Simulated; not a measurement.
**Quasiparticle gap of Si2MoN4 (MoSi2N4-type monolayer)**

Wanted: the fundamental gap of Si2MoN4 (MoSi2N4-type monolayer) with a many-body correction, and what it costs.

Main program and level: unnamed code; HSE06, then G0W0 on it, plane waves, PAW.

## Step 1: The structure

The cell holds 7 atoms: 1 Mo, 4 N and 2 Si. Cell: a = 2.890 Å, b = 2.890 Å, c = 37.100 Å, α = 90.0°, β = 90.0°, γ = 120.0°. Vacuum lies along c.

Structure file:

```cif
data_structure
_symmetry_space_group_name_H-M 'P 1'
_symmetry_Int_Tables_number 1
_cell_length_a 2.8899
_cell_length_b 2.8899
_cell_length_c 37.1000
_cell_angle_alpha 90.000
_cell_angle_beta 90.000
_cell_angle_gamma 120.000
_cell_volume 268.33
loop_
_atom_site_label
_atom_site_type_symbol
_atom_site_fract_x
_atom_site_fract_y
_atom_site_fract_z
_atom_site_occupancy
Mo1 Mo 0.00000 0.00000 0.50000 1
N2 N 0.33333 0.66667 0.53330 1
N3 N 0.33333 0.66667 0.46670 1
Si4 Si 0.33333 0.66667 0.58020 1
Si5 Si 0.33333 0.66667 0.41980 1
N6 N 0.66667 0.33333 0.59391 1
N7 N 0.66667 0.33333 0.40609 1
```

The structure was relaxed with PBEsol. The runs that relaxed it are not among those shown. The default PAW set here is soft_2. Its files were made with PBE. The Coulomb interaction is cut off across the vacuum.

## Step 2: The starting point: HSE06

HSE06 mixes in a quarter of exact exchange at short range. Exchange couples all pairs of k points, which makes a full band path dear, so levels are read on the mesh and at chosen points.

This step: DFT, HSE06, plane waves, PAW.

Input file input.yaml:

```yaml
crystal:
  lattice:
    - [2.8898995582, 0.0, 0.0]
    - [-1.4449497791, 2.5027264318, 0.0]
    - [0.0, 0.0, 37.1]
  atoms:
    - { symbol: Mo, position: [0.0, 0.0, 0.5] }
    - { symbol: "N", position: [0.3333333333, 0.6666666667, 0.5332982287] }
    - { symbol: "N", position: [0.3333333333, 0.6666666667, 0.4667017713] }
    - { symbol: Si, position: [0.3333333333, 0.6666666667, 0.5802011075] }
    - { symbol: Si, position: [0.3333333333, 0.6666666667, 0.4197988925] }
    - { symbol: "N", position: [0.6666666667, 0.3333333333, 0.5939103712] }
    - { symbol: "N", position: [0.6666666667, 0.3333333333, 0.4060896288] }
  periodic: [true, true, false]
kpoints:
  mp_grid: { grid: [9, 9, 1] }
  band_path:
    path: [[0.0, 0.0, 0.0], [0.5, 0.0, 0.0], [0.3333333333, 0.3333333333, 0.0]]
    npoints: 1
hamiltonian:
  xc: hse06
scf:
  occupations: { method: fixed }
  n_extra_bands: 6
  convergence: { dr2_threshold: 1.0e-10 }
output:
  eigenvalues: true
```

Launch:

```console
dft run input.yaml --threads 3 --pin off --max-ram 92160MiB --backend cuda --events-out ev --progress --plain --runs-dir out --devices 1 --max-vram 13GiB
```

Numbers of over 12 decimals in the logs are rounded to 6 here.

What it wrote:

```text
scf.n_extra_bands = 6 over 21 filled bands (N_el = 42.0): the run solves 27 bands
GPUs: using 1 of 1 available (devices: 1).
Engine: dft, x86_64-unknown-linux-gnu
Pseudopotentials: kind: paw
Pseudopotential: Mo, paw, valence charge 14, recommended cutoff 420 eV (normal), Mo.paw
Pseudopotential: N, paw, valence charge 5, recommended cutoff 420 eV (normal), N.paw
Pseudopotential: Si, paw, valence charge 4, recommended cutoff 420 eV (normal), Si.paw
Functional definition: HSE06
  parameter a = 0.25
  parameter omega = 0.11/bohr
  exchange = pbe_x - a*pbe_x_sr(omega) + a*exact_x_sr(omega)
  correlation = pbe_c
davidson cushion auto → on  (no smearing: the cushion is to keep the highest requested band from converging to the state above it; pin scf.eigensolver.cushion to override)
device memory: the entry about to start is reckoned to put 1.6 GiB on a device that reports 41.1 GiB free (of which the cap on the GPU budget leaves the run 13.0 GiB)
GPU FFT provider: cuFFT
GPU libraries: cuBLAS 13.8.2, cuFFT 12.4.0, cuSOLVER 12.3.4
Crystal: 7 atoms, lattice volume = 268.330 Å³
Basis set: ecut = 420 eV, 5259 PW (Γ)
Bands: 27, of which v1, the nominal top of the filled ones, is band 21 counted from 1 (20 counted from 0)
Symmetry: 12 space group operations
Space group: P-6m2 (ITA 187), of the structure as read, at distance tolerance 6.4e-5 Å
k-points: 12 of 81 (time reversal used)
Non-local potential: Mo, projectors of the file, l = 0: 3, l = 1: 2, l = 2: 2, l = 3: 1
Non-local potential: N, projectors of the file, l = 0: 2, l = 1: 2, l = 2: 1
Non-local potential: Si, projectors of the file, l = 0: 2, l = 1: 2, l = 2: 2
PAW form: soft (Blöchl's): semilocal exchange-correlation on the pseudo side does not see the compensation charge
PAW frozen core: Mo, regenerated for the run's functional, and the local potential with it (the file was generated under x = pbe(κ = 0.804, μ = 0.219515), c = pbe(β = 0.066725))
PAW frozen core: N, regenerated for the run's functional, and the local potential with it (the file was generated under x = pbe(κ = 0.804, μ = 0.219515), c = pbe(β = 0.066725))
PAW frozen core: Si, regenerated for the run's functional, and the local potential with it (the file was generated under x = pbe(κ = 0.804, μ = 0.219515), c = pbe(β = 0.066725))
PAW one-centre angular grid: Mo, 590 points (default); XC on 64 Gauss nodes
PAW one-centre angular grid: N, 110 points (default); XC on 64 Gauss nodes
PAW one-centre angular grid: Si, 110 points (default); XC on 64 Gauss nodes
Initial density: superposition of atomic densities (neutral atoms: chi_scale 0, normalization atom), corrected by the library's trained network
Initial wavefunctions: pseudopotential atomic-orbital guess
GPU buffer pool allocated for 100000 grid points (all kernels)
GPU transforms: local potential and band sums: pruned to the plane-wave sphere, on 20×20×250
Functional: x = pbe(κ = 0.804, μ = 0.219515), c = pbe(β = 0.066725), warm-up for x = pbe(κ = 0.804, μ = 0.219515) + 0.25 (exact − pbe) at short range (hse, ω = 0.207870 Å⁻¹), c = pbe(β = 0.066725); HSE06 as pw.x's `hse` composes it (authors' and Libxc's form: `xc: wpbeh`)
SCF iter   1: F=—  HF=-7770.052150 eV  |F-HF|=—  |Δ(HF+E_count)|=         —  Δρ=3.25e-3  dr2=3.92e-2  ethr=1.77e-3  ⟨swp⟩=9.2  Hψ=1751  notcnv=0
preconditioner: auto → none  [insulator: Δε(μ)=1.780 eV  Ē_g=11.531 eV  n_scr=22 (ndim 8)  ℏωp=13.2 eV  f_vac=0.722]
SCF iter   2: F=—  HF=-7770.069701 eV  |F-HF|=—  |Δ(HF+E_count)|=   1.76e-2  Δρ=3.25e-3  dr2=9.31e-2  ethr=9.32e-5  ⟨swp⟩=5.2  Hψ=1134  notcnv=0
SCF iter   3: F=—  HF=-7770.055960 eV  |F-HF|=—  |Δ(HF+E_count)|=   1.37e-2  Δρ=1.42e-3  dr2=5.71e-3  ethr=9.32e-5  ⟨swp⟩=4.3  Hψ=893  notcnv=0
SCF iter   4: F=—  HF=-7770.057648 eV  |F-HF|=—  |Δ(HF+E_count)|=   1.69e-3  Δρ=8.04e-4  dr2=1.90e-3  ethr=1.36e-5  ⟨swp⟩=4.1  Hψ=872  notcnv=0  defer=4
iter 5 solved again at ethr=1.08e-7 eV; its pass at ethr=4.52e-6 eV (dr2=4.54e-5 eV) is discarded
SCF iter   5: F=-7770.057860 eV  HF=-7770.057822 eV  |F-HF|=3.74e-5  |Δ(HF+E_count)|=   1.75e-4  Δρ=1.77e-4  dr2=4.38e-5  ethr=1.08e-7  ⟨swp⟩=5.3  Hψ=1902  notcnv=0
SCF 1 stopped early in 5 iterations: F = -7770.057860 eV  dr2 = 4.38e-5
  greatest PAW one-centre occupation: 0.998 electrons in one spin orbital (limit 2), on the Mo atom at site 0 (counted from 0), in its partial waves of l = 0
device memory: the entry about to start is reckoned to put 1.9 GiB (of the 2.1 GiB reckoned in all, the device holds 0.2 GiB already) on a device that reports 41.0 GiB free (of which the cap on the GPU budget leaves the run 12.9 GiB)
GPU FFT provider: cuFFT
GPU libraries: cuBLAS 13.8.2, cuFFT 12.4.0, cuSOLVER 12.3.4
Initial density: handed on by an earlier stage of this run
Initial wavefunctions: those handed on with the density
GPU buffer pool allocated for 100000 grid points (all kernels)
GPU transforms: local potential and band sums: pruned to the plane-wave sphere, on 20×20×250
Functional: x = pbe(κ = 0.804, μ = 0.219515) + 0.25 (exact − pbe) at short range (hse, ω = 0.207870 Å⁻¹), c = pbe(β = 0.066725); HSE06 as pw.x's `hse` composes it (authors' and Libxc's form: `xc: wpbeh`)
Exchange kernel: α = 0.2500, screened, ω = 0.2079 Å⁻¹, Wigner–Seitz truncation, v(0) = 1046.8895 eV·Å³, q-mesh 9×9×1, nearest image of the exchange supercell L = 26.01 Å, pair-density grid 15×15×180, without the augmentation charges, whose exchange is taken in its separable form by FFT convolution over the k-point mesh (sized by the pseudopotential files, 18×18×250 at the most), smooth part of the exact exchange by density-matrix convolution in up to 9.54 GiB of GPU memory as planned if the GPU has room (build and FFT work areas not counted)
Frozen-core exchange: fock
SCF iter   1: F=—  HF=-7772.919296 eV  |F-HF|=—  |Δ(HF+E_count)|=         —  Δρ=6.07e-3  dr2=1.50e-1  ethr=1.04e-6  ⟨swp⟩=11.3  Hψ=2024  notcnv=0
preconditioner: auto → none  [insulator: Δε(μ)=2.351 eV  Ē_g=13.478 eV  n_scr=22 (ndim 8)  ℏωp=13.2 eV  f_vac=0.721]
SCF iter   2: F=—  HF=-7772.921144 eV  |F-HF|=—  |Δ(HF+E_count)|=   1.85e-3  Δρ=5.83e-3  dr2=2.15e-1  ethr=1.04e-6  ⟨swp⟩=7.8  Hψ=1631  notcnv=0  defer=6
SCF iter   3: F=—  HF=-7772.882623 eV  |F-HF|=—  |Δ(HF+E_count)|=   3.85e-2  Δρ=1.81e-3  dr2=6.40e-3  ethr=1.04e-6  ⟨swp⟩=7.4  Hψ=1572  notcnv=0
SCF iter   4: F=—  HF=-7772.896885 eV  |F-HF|=—  |Δ(HF+E_count)|=   1.43e-2  Δρ=8.96e-4  dr2=1.87e-3  ethr=1.04e-6  ⟨swp⟩=4.8  Hψ=1260  notcnv=0
[...]
SCF iter   7: F=-7772.896548 eV  HF=-7772.896551 eV  |F-HF|=3.58e-6  |Δ(HF+E_count)|=   1.40e-5  Δρ=6.01e-5  dr2=8.33e-6  ethr=1.37e-7  ⟨swp⟩=3.1  Hψ=760  notcnv=0
SCF 2 stopped early in 7 iterations: F = -7772.896548 eV  dr2 = 8.33e-6
hybrid outer 1: dexx = +1.793e-2 eV, tail = 4.42e-5 eV
GPU FFT provider: cuFFT
GPU libraries: cuBLAS 13.8.2, cuFFT 12.4.0, cuSOLVER 12.3.4
GPU buffer pool allocated for 100000 grid points (all kernels)
GPU transforms: local potential and band sums: pruned to the plane-wave sphere, on 20×20×250
Exchange kernel: α = 0.2500, screened, ω = 0.2079 Å⁻¹, Wigner–Seitz truncation, v(0) = 1046.8895 eV·Å³, q-mesh 9×9×1, nearest image of the exchange supercell L = 26.01 Å, pair-density grid 15×15×180, without the augmentation charges, whose exchange is taken in its separable form by FFT convolution over the k-point mesh (sized by the pseudopotential files, 18×18×250 at the most), smooth part of the exact exchange by density-matrix convolution in up to 9.54 GiB of GPU memory as planned if the GPU has room (build and FFT work areas not counted)
Frozen-core exchange: fock
SCF iter   1: F=—  HF=-7772.896467 eV  |F-HF|=—  |Δ(HF+E_count)|=         —  Δρ=4.23e-5  dr2=3.47e-6  ethr=5.26e-7  ⟨swp⟩=3.7  Hψ=780  notcnv=0
preconditioner: auto → none  [insulator: Δε(μ)=2.286 eV  Ē_g=13.367 eV  n_scr=22 (ndim 8)  ℏωp=13.2 eV  f_vac=0.722]
iter 2 solved again at ethr=6.24e-10 eV; its pass at ethr=6.84e-9 eV (dr2=2.62e-7 eV) is discarded
SCF iter   2: F=—  HF=-7772.896466 eV  |F-HF|=—  |Δ(HF+E_count)|=   4.17e-7  Δρ=1.45e-5  dr2=3.53e-7  ethr=6.24e-10  ⟨swp⟩=2.5  Hψ=1820  notcnv=0
SCF iter   3: F=—  HF=-7772.896467 eV  |F-HF|=—  |Δ(HF+E_count)|=   5.47e-7  Δρ=9.63e-6  dr2=1.04e-7  ethr=6.24e-10  ⟨swp⟩=5.0  Hψ=965  notcnv=0  defer=6
SCF iter   4: F=—  HF=-7772.896467 eV  |F-HF|=—  |Δ(HF+E_count)|=   1.99e-8  Δρ=4.09e-6  dr2=1.76e-8  ethr=2.24e-10  ⟨swp⟩=3.3  Hψ=783  notcnv=0
SCF iter   5: F=—  HF=-7772.896467 eV  |F-HF|=—  |Δ(HF+E_count)|=   2.86e-8  Δρ=1.71e-6  dr2=7.46e-9  ethr=2.72e-11  ⟨swp⟩=5.4  Hψ=1039  notcnv=0  defer=4
SCF iter   6: F=—  HF=-7772.896467 eV  |F-HF|=—  |Δ(HF+E_count)|=   1.99e-9  Δρ=2.51e-7  dr2=3.99e-10  ethr=1.46e-11  ⟨swp⟩=3.6  Hψ=853  notcnv=0  defer=2
SCF iter   7: F=—  HF=-7772.896467 eV  |F-HF|=—  |Δ(HF+E_count)|=   1.37e-9  Δρ=2.99e-7  dr2=1.77e-10  ethr=1.50e-12 (applied; sched 1.00e-12)  ⟨swp⟩=6.7  Hψ=1020  notcnv=0
SCF iter   8: F=-7772.896467 eV  HF=-7772.896467 eV  |F-HF|=3.00e-11  |Δ(HF+E_count)|=  1.06e-10  Δρ=3.99e-8  dr2=2.32e-11  ethr=1.00e-12  ⟨swp⟩=2.7  Hψ=729  notcnv=0
SCF 3 converged in 8 iterations: F = -7772.896467 eV  dr2 = 2.32e-11
hybrid outer 2: dexx = +9.129e-7 eV, tail = 1.33e-8 eV, Δε = 6.71e-3 eV (about 1.39e-4 eV left of the loop's levels)
device memory: the entry about to start is reckoned to put 0.9 GiB on a device that reports 40.9 GiB free (of which the cap on the GPU budget leaves the run 13.0 GiB)
NSCF: frozen V_eff on 3 k-points
hybrid SCF converged: 2 outer / 15 inner (+5 warm-up), last move |dexx| = 9.13e-7 eV, tail = 1.33e-8 eV
Stability not checked: this state was not tested for a lower state beside it, because the functional holds exact exchange (a hybrid, or Hartree-Fock), whose exchange loop this test does not read (fock_operator; see scf.lower_state_search)
Free energy (F): -7772.896467 eV
Frozen-core exchange: fock
Harris-Foulkes:  -7772.896467 eV  (|F-HF|=3.00e-11)
Internal energy: -7772.896467 eV  (E = F + TS)
E sigma→0 (E₀):  -7772.896467 eV
Fermi energy:    -5.900723 eV
--- Per-component energies (eV) ---
  E_band       = -890.020130
  E_kinetic    = 1066.341784
  E_local      = -149055.102231  (includes V_loc(G=0)·N_el)
  E_nonlocal   = 364.645085
  E_hartree    = 73832.537596
  E_xc         = -435.246013
  E_vxc        = -508.285882  (∫ρ·V_xc dr)
  E_exx        = -109.446061  (= α·E_x^exact, valence–valence)
  E_paw        = -4733.691345  (= ΣΔE_a)
  E_vpaw       = -203.802369  (= ΣTr[D̂ρ^β])
  E_aug_tail   = 0.000492  (compensation charges beyond the density's cutoff)
  E_ewald      = 71297.710290
  E_core_change = -0.646064  (= ΣΔE_core)
  E_smearing   = -0.000000  (= −TS)
  E_closure    = 0.000000  (closes the sum)
  Σ components = -7772.896467   (vs F -7772.896467, Δ=-5.46e-12)
--- Band table (eV; the first three rows and the last of 12) ---
  k-point 0: bands = [... 17 lower, -8.8153, -8.8153, -8.6416, -5.9007, -2.1669, -2.1669, -1.7214, -1.7214, ... 2 higher]
  k-point 1: bands = [... 17 lower, -9.1362, -9.0736, -8.4237, -6.2025, -2.3499, -2.2215, -1.8005, -1.3625, ... 2 higher]
  k-point 2: bands = [... 17 lower, -9.6084, -9.5291, -8.5700, -6.9937, -2.2964, -2.2900, -1.4956, -0.5961, ... 2 higher]
  k-point 11: bands = [... 17 lower, -9.3536, -9.0116, -8.5726, -6.1974, -3.6144, -0.7217, 0.3071, 0.4440, ... 2 higher]
  the weakly bound empty levels are not read free of the cell's end (exact_exchange)
```

Run time: 35 s. Hardware: 1 × NVIDIA H100 80GB HBM3 (shared by 6 runs) with 3 threads of AMD EPYC 7R13 (Zen 3), shared host; peak memory 1.8 GiB; 46 s of CPU time.

This step gave:

| Property | Result |
| --- | --- |
| gap | 2.286 eV |
| valence top at | Γ |
| conduction bottom at | K |
| least direct gap | 2.583 eV |
| cell height | 37.1 Å |
| thickness between outer atoms | 6.968 Å |
| ionisation potential (top face) | 5.901 eV |
| electron affinity (top face) | 3.614 eV |
| exact-exchange fraction | 0.25 |

The gap is indirect, with the least direct gap 0.30 eV higher.

[end of part 1 of 2]

[Paths, hosts, dates, memory and timing lines, banners, echoed tables and standing remarks are left out of the program output.]

[Logs are printed without paths, hosts, clocks, repeated set-up lines and the standing remarks that a program may print on its own settings, such as how far it seeks lower states.]

[Runs of the session that timed out or met a known fault of the program may be left out.]

[Cells called generated may have been cut or substituted from an entry of the Crystallography Open Database or the Materials Project.]

[Hosts, paths, dates, database ids (printed as entryN), source tags and the programs' standing remarks are cut or masked in the printed files.]
